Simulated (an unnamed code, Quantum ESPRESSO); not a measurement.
# Pb(100), 5 layers, one monolayer of Si on bridge sites: vacuum level and surface dipole, part 2 of 6

Aim: the work function of each face of Pb(100), 5 layers, one monolayer of Si on bridge sites, and how it moves with functional, pseudopotentials and boundary condition.

Quantum ESPRESSO 7.5; plane-wave DFT, PBE, GBRV ultrasoft pseudopotentials; geometry and cross-check by the unnamed code with PAW datasets.

So far. Step 2 (Relaxation with the unnamed code): The relaxation lowers the energy by 61 meV an atom. Held were the atoms numbered 1, 2 and 3; the forces quoted are those on the free ones.

### 3. SCF with pw.x

The two faces differ, so the slab has a dipole. tefield with eamp = 0 and dipfield cancel the false field of the periodic images; the ramp (emaxpos, eopreg) must lie in the vacuum. pw.x drops all symmetry for this, which costs k-points.

Level of this step: plane-wave DFT, PBE, GBRV ultrasoft pseudopotentials (Quantum ESPRESSO 7.5).

File scf.in:

```
&control
  prefix = 'scf'
  outdir = './out'
  pseudo_dir = './pseudo'
  calculation = 'scf'
  tprnfor = .true.
  tefield = .true.
  dipfield = .true.
/
&system
  ibrav = 0
  nat = 6
  ntyp = 2
  ecutwfc = 40
  ecutrho = 200
  occupations = 'smearing'
  smearing = 'mv'
  degauss = 0.02
  edir = 3
  emaxpos = 0.97
  eopreg = 0.04
  eamp = 0.0
/
&electrons
  conv_thr = 1e-07
  mixing_beta = 0.4
  electron_maxstep = 120
  mixing_mode = 'local-TF'
/
ATOMIC_SPECIES
  Pb  207.2000  pb_pbe_v1.uspp.F.UPF
  Si  28.0850  si_pbe_v1.uspp.F.UPF
CELL_PARAMETERS angstrom
  3.50017856690000 0.00000000000000 0.00000000000000
  0.00000000000000 3.50017856690000 0.00000000000000
  0.00000000000000 0.00000000000000 28.90000000000000
ATOMIC_POSITIONS crystal
  Pb  0.000000000000 0.000000000000 0.287197231800
  Pb  0.500000000000 0.500000000000 0.372837370200
  Pb  0.000000000000 0.000000000000 0.458477508700
  Pb  0.500000000000 0.500000000000 0.548937776038
  Pb  0.000000000000 0.000000000000 0.637034345354
  Si  0.500000000000 0.000000000000 0.715338425433
K_POINTS automatic
  8 8 1 0 0 0
```

Started as:

```bash
$ OMP_NUM_THREADS=1 mpirun -n 4 pw.x -nk 4 -in scf.in > scf.out
```

The program printed:

```text
Program PWSCF v.7.5 starts
[citation notice left out]

     Parallel version (MPI & OpenMP), running on       4 processor cores
     Number of MPI processes:                 4
     Threads/MPI process:                     1

     MPI processes distributed on     1 nodes
[...]
Current dimensions of program PWSCF are:
     Max number of different atomic species (ntypx) = 10
     Max number of k-points (npk) =  40000
     Max angular momentum in pseudopotentials (lmaxx) =  4
     Presently no symmetry can be used with electric field

     K-points division:     npool     =       4
     Subspace diagonalization in iterative solution of the eigenvalue problem:
     a serial algorithm will be used

     G-vector sticks info
     --------------------
     sticks:   dense  smooth     PW     G-vecs:    dense   smooth      PW
     Sum         697     553    177               113973    81627   13977

     Using Slab Decomposition

     bravais-lattice index     =            0
     lattice parameter (alat)  =       6.6144  a.u.
     unit-cell volume          =    2389.3229 (a.u.)^3
     number of atoms/cell      =            6
     number of atomic types    =            2
     number of electrons       =        74.00
     number of Kohn-Sham states=           44
     kinetic-energy cutoff     =      40.0000  Ry
     charge density cutoff     =     200.0000  Ry
     scf convergence threshold =      1.0E-07
     mixing beta               =       0.4000
     number of iterations used =            8  local-TF  mixing
     Exchange-correlation= SLA  PW   PBE  PBE
                           (   1   4   3   4   0   0   0)

     celldm(1)=   6.614379  celldm(2)=   0.000000  celldm(3)=   0.000000
     celldm(4)=   0.000000  celldm(5)=   0.000000  celldm(6)=   0.000000

     crystal axes: (cart. coord. in units of alat)
               a(1) = (   1.000000   0.000000   0.000000 )
               a(2) = (   0.000000   1.000000   0.000000 )
               a(3) = (   0.000000   0.000000   8.256722 )

     reciprocal axes: (cart. coord. in units 2 pi/alat)
               b(1) = (  1.000000  0.000000  0.000000 )
               b(2) = (  0.000000  1.000000  0.000000 )
               b(3) = (  0.000000  0.000000  0.121113 )

     PseudoPot. # 1 for Pb read from file:
     ./pseudo/pb_pbe_v1.uspp.F.UPF
     Pseudo is Ultrasoft + core correction, Zval = 14.0
     Generated by new atomic code, or converted to UPF format
     Using radial grid of  899 points,  6 beta functions with:
                l(1) =   0
                l(2) =   0
                l(3) =   1
                l(4) =   1
                l(5) =   2
                l(6) =   2
     Q(r) pseudized with  6 coefficients,  rinner =    1.000   1.000   1.000
                                                       1.000   1.000

     PseudoPot. # 2 for Si read from file:
     ./pseudo/si_pbe_v1.uspp.F.UPF
     Pseudo is Ultrasoft + core correction, Zval =  4.0
     Generated by new atomic code, or converted to UPF format
     Using radial grid of  899 points,  6 beta functions with:
                l(1) =   0
                l(2) =   0
                l(3) =   1
                l(4) =   1
                l(5) =   2
                l(6) =   2
     Q(r) pseudized with  8 coefficients,  rinner =    0.900   0.900   0.900
                                                       0.900   0.900

     atomic species   valence    mass     pseudopotential
     Pb               14.00   207.20000     Pb( 1.00)
     Si                4.00    28.08500     Si( 1.00)

     No symmetry found

   Cartesian axes

     site n.     atom                  positions (alat units)
         1        Pb     tau(   1) = (   0.0000000   0.0000000   2.3713076  )
         2        Pb     tau(   2) = (   0.5000000   0.5000000   3.0784144  )
         3        Pb     tau(   3) = (   0.0000000   0.0000000   3.7855212  )
         4        Pb     tau(   4) = (   0.5000000   0.5000000   4.5324264  )
         5        Pb     tau(   5) = (   0.0000000   0.0000000   5.2598152  )
         6        Si     tau(   6) = (   0.5000000   0.0000000   5.9063502  )

     number of k points=    34  Marzari-Vanderbilt smearing, width (Ry)=  0.0200
                       cart. coord. in units 2pi/alat
        k(    1) = (   0.0000000   0.0000000   0.0000000), wk =   0.0312500
        k(    2) = (   0.0000000   0.1250000   0.0000000), wk =   0.0625000
        k(    3) = (   0.0000000   0.2500000   0.0000000), wk =   0.0625000
        k(    4) = (   0.0000000   0.3750000   0.0000000), wk =   0.0625000
        k(    5) = (   0.0000000  -0.5000000   0.0000000), wk =   0.0312500
        k(    6) = (   0.1250000   0.0000000   0.0000000), wk =   0.0625000
        k(    7) = (   0.1250000   0.1250000   0.0000000), wk =   0.0625000
        k(    8) = (   0.1250000   0.2500000   0.0000000), wk =   0.0625000
        k(    9) = (   0.1250000   0.3750000   0.0000000), wk =   0.0625000
        k(   10) = (   0.1250000  -0.5000000   0.0000000), wk =   0.0625000
[...]
k(   34) = (  -0.5000000  -0.5000000   0.0000000), wk =   0.0312500

     Dense  grid:   113973 G-vectors     FFT dimensions: (  30,  30, 250)

     Smooth grid:    81627 G-vectors     FFT dimensions: (  27,  27, 225)

     Check: negative core charge=   -0.000006

     Initial potential from superposition of free atoms

     starting charge      73.9876, renormalised to      74.0000

     negative rho (up, down):  8.057E-02 0.000E+00

     Adding external electric field

     Computed dipole along edir(3) :
        Dipole               -0.0000 Ry au,         -0.0000 Debye
        Dipole field         -0.0000 Ry au,

        Potential amp.        0.0000 Ry
        Total length         52.4286 bohr

     Starting wfcs are   49 randomized atomic wfcs

     Self-consistent Calculation

     iteration #  1     ecut=    40.00 Ry     beta= 0.40
     Davidson diagonalization with overlap
     ethr =  1.00E-02,  avg # of iterations =  2.0

     negative rho (up, down):  7.982E-02 0.000E+00

     Adding external electric field

     Computed dipole along edir(3) :
        Dipole               -0.0102 Ry au,         -0.0260 Debye
        Dipole field         -0.0001 Ry au,

        Potential amp.        0.0057 Ry
        Total length         52.4286 bohr

[...]
negative rho (up, down):  8.281E-02 0.000E+00

[...]
Dipole               -0.1515 Ry au,         -0.3851 Debye
[...]
total energy              =    -830.20927327 Ry
     estimated scf accuracy    <       0.00019164 Ry

     iteration # 15     ecut=    40.00 Ry     beta= 0.40
[...]
negative rho (up, down):  8.285E-02 0.000E+00

[...]
Dipole               -0.1519 Ry au,         -0.3862 Debye
[...]
total energy              =    -830.20928101 Ry
     estimated scf accuracy    <       0.00002964 Ry

     iteration # 16     ecut=    40.00 Ry     beta= 0.40
[...]
negative rho (up, down):  8.312E-02 0.000E+00

[...]
Dipole               -0.1503 Ry au,         -0.3819 Debye
[...]
total energy              =    -830.20929531 Ry
     estimated scf accuracy    <       0.00001654 Ry

     iteration # 17     ecut=    40.00 Ry     beta= 0.40
[...]
negative rho (up, down):  8.312E-02 0.000E+00

[...]
Dipole               -0.1501 Ry au,         -0.3814 Debye
[...]
total energy              =    -830.20929604 Ry
     estimated scf accuracy    <       0.00000152 Ry

     iteration # 18     ecut=    40.00 Ry     beta= 0.40
[...]
negative rho (up, down):  8.312E-02 0.000E+00

[...]
Dipole               -0.1500 Ry au,         -0.3813 Debye
[...]
total energy              =    -830.20929677 Ry
     estimated scf accuracy    <       0.00000031 Ry

     iteration # 19     ecut=    40.00 Ry     beta= 0.40
[...]
negative rho (up, down):  8.314E-02 0.000E+00

[...]
Dipole               -0.1500 Ry au,         -0.3813 Debye
[...]
total energy              =    -830.20929684 Ry
     estimated scf accuracy    <       0.00000020 Ry

     iteration # 20     ecut=    40.00 Ry     beta= 0.40
[...]
negative rho (up, down):  8.314E-02 0.000E+00

[...]
Dipole               -0.1500 Ry au,         -0.3814 Debye
[...]
total energy              =    -830.20929680 Ry
     estimated scf accuracy    <       0.00000015 Ry

     iteration # 21     ecut=    40.00 Ry     beta= 0.40
[...]
negative rho (up, down):  8.312E-02 0.000E+00

[...]
Dipole               -0.1501 Ry au,         -0.3816 Debye
[...]
End of self-consistent calculation

          k = 0.0000 0.0000 0.0000 ( 10253 PWs)   bands (ev):

   -14.2566 -14.2139 -14.1610 -14.1484 -14.1040 -14.0979 -14.0694 -14.0660
   -14.0529 -14.0046 -14.0041 -13.9734 -13.9618 -13.9523 -13.9300 -13.9264
   -13.9256 -13.8816 -13.8298 -13.8219 -13.8206 -13.7710 -13.6673 -13.6669
   -13.6526  -8.4624  -7.9746  -7.1666  -6.1513  -4.7811  -3.3778   0.3202
     1.6422   3.3419   4.9297   5.2158   5.2298   5.4854   5.5415   6.3049
     6.4072   6.4128   7.1000   7.3124

          k = 0.0000 0.1250 0.0000 ( 10245 PWs)   bands (ev):

   -14.2312 -14.1905 -14.1408 -14.1292 -14.0927 -14.0803 -14.0698 -14.0626
   -14.0480 -14.0127 -14.0073 -13.9717 -13.9662 -13.9488 -13.9364 -13.9237
   -13.9206 -13.8878 -13.8440 -13.8412 -13.8177 -13.7642 -13.6832 -13.6678
   -13.6616  -8.2649  -7.7878  -6.9921  -5.9970  -4.6708  -3.2604   0.5097
     1.6604   2.9801   3.8102   4.3000   4.4899   5.0659   5.3620   5.7021
     6.0486   6.4064   6.5983   6.9531

          k = 0.0000 0.2500 0.0000 ( 10259 PWs)   bands (ev):

   -14.1876 -14.1517 -14.1121 -14.0958 -14.0712 -14.0670 -14.0512 -14.0505
   -14.0417 -14.0327 -13.9970 -13.9802 -13.9735 -13.9561 -13.9330 -13.9110
   -13.9047 -13.8920 -13.8622 -13.8518 -13.8209 -13.7382 -13.7186 -13.6871
   -13.6651  -7.6776  -7.2439  -6.4945  -5.5781  -4.4463  -2.9633   0.7645
     1.0393   1.6549   1.8918   2.7888   3.1734   4.1908   4.8008   5.4089
     5.4530   6.3393   6.5547   7.2688

          k = 0.0000 0.3750 0.0000 ( 10176 PWs)   bands (ev):

   -14.1576 -14.1286 -14.1089 -14.0925 -14.0892 -14.0675 -14.0587 -14.0522
   -14.0518 -14.0119 -14.0066 -13.9957 -13.9577 -13.9367 -13.9264 -13.9143
   -13.8689 -13.8540 -13.8529 -13.8311 -13.8273 -13.7534 -13.7096 -13.6841
   -13.6648  -6.7457  -6.4390  -5.7991  -5.1214  -4.5828  -2.6712  -0.3245
    -0.0754   0.4031   0.9604   1.9572   2.4669   3.2285   3.8709   5.2522
     5.7845   6.4689   7.0627   7.3305

          k = 0.0000-0.5000 0.0000 ( 10186 PWs)   bands (ev):

   -14.1460 -14.1219 -14.1109 -14.1031 -14.0749 -14.0716 -14.0679 -14.0615
   -14.0597 -14.0422 -14.0211 -13.9878 -13.9408 -13.9340 -13.9329 -13.8809
   -13.8543 -13.8371 -13.8366 -13.8320 -13.8188 -13.7623 -13.7187 -13.6648
   -13.6575  -6.0136  -5.5323  -5.4923  -5.2799  -5.0896  -2.5784  -0.8448
    -0.4788  -0.1712   0.7509   1.0006   2.2787   3.0997   4.3634   4.6964
     5.9548   6.4775   6.5803   8.4701

          k = 0.1250 0.0000 0.0000 ( 10245 PWs)   bands (ev):

   -14.2295 -14.1896 -14.1408 -14.1296 -14.0923 -14.0820 -14.0720 -14.0591
   -14.0481 -14.0124 -14.0084 -13.9711 -13.9673 -13.9473 -13.9400 -13.9316
   -13.9227 -13.8861 -13.8453 -13.8410 -13.8168 -13.7523 -13.6874 -13.6679
   -13.6613  -8.2641  -7.7797  -6.9789  -5.9818  -4.6658  -3.2926   0.5077
     1.6621   2.8224   3.5498   4.1616   4.6187   5.3138   5.4229   5.7444
     6.1468   6.4247   6.5944   6.9533

[...]
the Fermi energy is     3.0168 ev

!    total energy              =    -830.20929681 Ry
     estimated scf accuracy    <       0.00000004 Ry
     smearing contrib. (-TS)   =      -0.00101503 Ry
     internal energy E=F+TS    =    -830.20828179 Ry

     The total energy is F=E-TS. E is the sum of the following terms:
     one-electron contribution =   -4266.56498120 Ry
     hartree contribution      =    2167.27430417 Ry
     xc contribution           =    -320.91021302 Ry
     ewald contribution        =    1589.99248974 Ry
     electric field correction =       0.00011853 Ry

     convergence has been achieved in  21 iterations

     negative rho (up, down):  8.312E-02 0.000E+00

     Forces acting on atoms (cartesian axes, Ry/au):

     atom    1 type  1   force =     0.00000435    0.00000420    0.00481169
     atom    2 type  1   force =    -0.00000344    0.00000628   -0.01336281
     atom    3 type  1   force =    -0.00000042   -0.00000419    0.00868753
     atom    4 type  1   force =    -0.00000170   -0.00000828    0.00119241
     atom    5 type  1   force =    -0.00000139    0.00000076   -0.00031654
     atom    6 type  2   force =     0.00000260    0.00000124   -0.00101227

     Total force =     0.016725     Total SCF correction =     0.001133

[...]
=------------------------------------------------------------------------------=
   JOB DONE.
=------------------------------------------------------------------------------=
[key lines of the parts left out:]
Dipole field         -0.0008 Ry au,
```

Numbers from this step:

| Property | Result |
| --- | --- |
| free energy | -11295.5729 eV |
| Fermi energy | 3.017 eV |
| dipole along the normal | -0.07945 e·Å |

The run needed 21 iterations to bring the estimated error under 1e-07 Ry; the largest force on any atom, held or free, is 0.34 eV/Å.

### 4. Potential by pp.x

plot_num = 11 writes the bare and Hartree potential. It leaves out exchange and correlation, which fade slowly, so it flattens close to the surface.

File pot.in:

```
&inputpp
  prefix = 'scf'
  outdir = './out'
  filplot = 'pot.dat'
  plot_num = 11
/
```

Started as:

```bash
$ OMP_NUM_THREADS=1 mpirun -n 4 pp.x -in pot.in > pot.out
```

The program printed:

```text
[banner, memory and clock lines left out]
Program POST-PROC v.7.5 starts

          URL

     ./out/scf.save/

     IMPORTANT: XC functional enforced from input :
     Exchange-correlation= PBE
                           (   1   4   3   4   0   0   0)
     Any further DFT definition will be discarded
     Please, verify this is what you really want

     Check: negative core charge=   -0.000006

     negative rho (up, down):  8.312E-02 0.000E+00

     Adding external electric field

     Computed dipole along edir(3) :
        Dipole               -0.1501 Ry au,         -0.3816 Debye
        Dipole field         -0.0008 Ry au,

        Potential amp.        0.0828 Ry
        Total length         52.4286 bohr

     Calling punch_plot, plot_num =  11

     Adding external electric field

     Computed dipole along edir(3) :
        Dipole               -0.1501 Ry au,         -0.3816 Debye
        Dipole field         -0.0008 Ry au,

        Potential amp.        0.0828 Ry
        Total length         52.4286 bohr

     Writing data to file  pot.dat
     Message from routine chdens:
     namelist plot not found or invalid, exiting
```

Read from the output:

* work function of the upper face: 4.855 eV
* slope of the potential above: 1.14e-4 eV/Å
* upper vacuum line continued to the top atoms, over the Fermi level: 4.855 eV
* work function of the lower face: 3.682 eV
* slope of the potential below: -3.41e-4 eV/Å
* lower vacuum line continued to the bottom atoms, over the Fermi level: 3.680 eV

The potential energy, planar mean oscillates, so the rows of the table below give means over windows of 2.54 Å about each position, cut where the curve ends. Its maxima inside the range that stand out by 2 % of the span (Å: eV): 9.6: -0.0985, 12.0: -0.131, 14.6: 0.515, 17.1: 0.425, 19.7: 0.539, 27.9: 4.86. Its minima: 8.3: -13.5, 10.8: -13.6, 13.3: -13.6, 15.8: -13.7, 18.4: -13.4, 20.7: -7.07.

Electrostatic potential energy of an electron, with the sawtooth; zero at the Fermi level. Potential energy, planar mean against z; means over each step:

```
z (Å)  potential energy, planar mean (eV)
 1.27                                3.70
 3.81                                3.68
 6.35                                2.32
 8.89                               -6.51
11.43                               -6.66
13.97                               -6.12
16.51                               -6.29
19.05                               -6.07
21.59                              0.0104
24.13                                4.84
26.67                                4.86
```

Electrostatic potential energy in the ca plane at fractional y = 0.000, with atoms of Pb and Si within 0.2 Å of it. With pseudopotentials it is smooth inside the atoms' cores, unlike the true potential.

Ten even steps from '0' (-67 eV) to '9' (5 eV), each cell a mean:
```
99730004899999998400037999999999999999999999
99863246899999998743368988899999999999999999
99987778999999999887789865578999999999999999
99999999999999999999999731158999999999999999
99999999999999999999999720047999999999999999
99998889999999999988899853368999999999999999
99975467999999999865578887789999999999999999
99841015899999998520147999999999999999999999
99720003799999998400027999999999999999999999
```
Columns run along c (16.0 Å, from fractional 0.40 to 0.95 of the cell; values clipped at the 3rd and 97th percentile), rows up along a (3.5 Å). Atoms in or near the plane, at fractional coordinates: Pb at (0.46, 0.00), Pb at (0.64, 0.00), Si at (0.72, 0.50).

The vacuum is flat to 0.3 meV/Å, so its level is well defined. Inside the slab the curve depends on the local part of the pseudopotentials; only the vacuum level has a meaning of its own.

### 5. Macroscopic average

average.x takes the planar mean and smooths it over a window of one repeat.

File avg.in:

```
1
pot.dat
1.0
467
3
4.6770721584
```

Started as:

```bash
$ OMP_NUM_THREADS=1 average.x < avg.in > avg.out
```

The program printed:

```text
[banner, memory and clock lines left out]
Program AVERAGE v.7.5 starts

          URL

     Reading header from file  pot.dat
     Reading data from file  pot.dat
     Output written to file avg.dat

[...]
```

This step gave:

* average.x's running mean inside the slab, on the run's own zero: -3.633 eV
* mean potential by an exact Fourier window inside the slab, on the run's own zero: -3.633 eV

The potential energy (planar mean) oscillates, so the rows of the table below give means over windows of 2.54 Å about each position, cut where the curve ends. Its maxima inside the range that stand out by 2 % of the span (Å: eV): 9.5: -0.0571, 12.0: -0.131, 14.5: 0.515, 17.1: 0.440, 19.6: 0.533, 27.9: 4.86. Its minima: 8.3: -13.5, 10.8: -13.6, 13.2: -13.7, 15.8: -13.7, 18.4: -13.4, 20.7: -7.09.

Electrostatic potential energy of an electron, with the sawtooth; zero at the Fermi level; window 2.4750 Å. Potential energy against z; means over each step:

```
z (Å)  planar mean (eV)  running mean (eV)
 1.27              3.70               3.77
 3.81              3.68               3.67
 6.35              2.32               1.14
 8.89             -6.51              -6.36
11.43             -6.67              -6.65
13.97             -6.11              -6.18
16.51             -6.28              -6.26
19.05             -6.08              -5.49
21.59           0.00515              0.529
24.13              4.84               4.80
26.67              4.86               4.82
```

Where the running mean is not flat inside, average.x's window, rounded to the grid, doesn't match the spacings there.

(Continued in part 3 of 6.)

[Logs are printed without paths, hosts, clocks, repeated set-up lines and the standing remarks that a program may print on its own settings, such as how far it seeks lower states.]

[Hosts, paths, dates, database ids (printed as entryN), source tags and the programs' standing remarks are cut or masked in the printed files.]

[Maps of the electrostatic potential energy from the unnamed code leave out the sawtooth potential of an applied field or a dipole correction, so their vacuum need not be flat; planar profiles and work functions include it.]
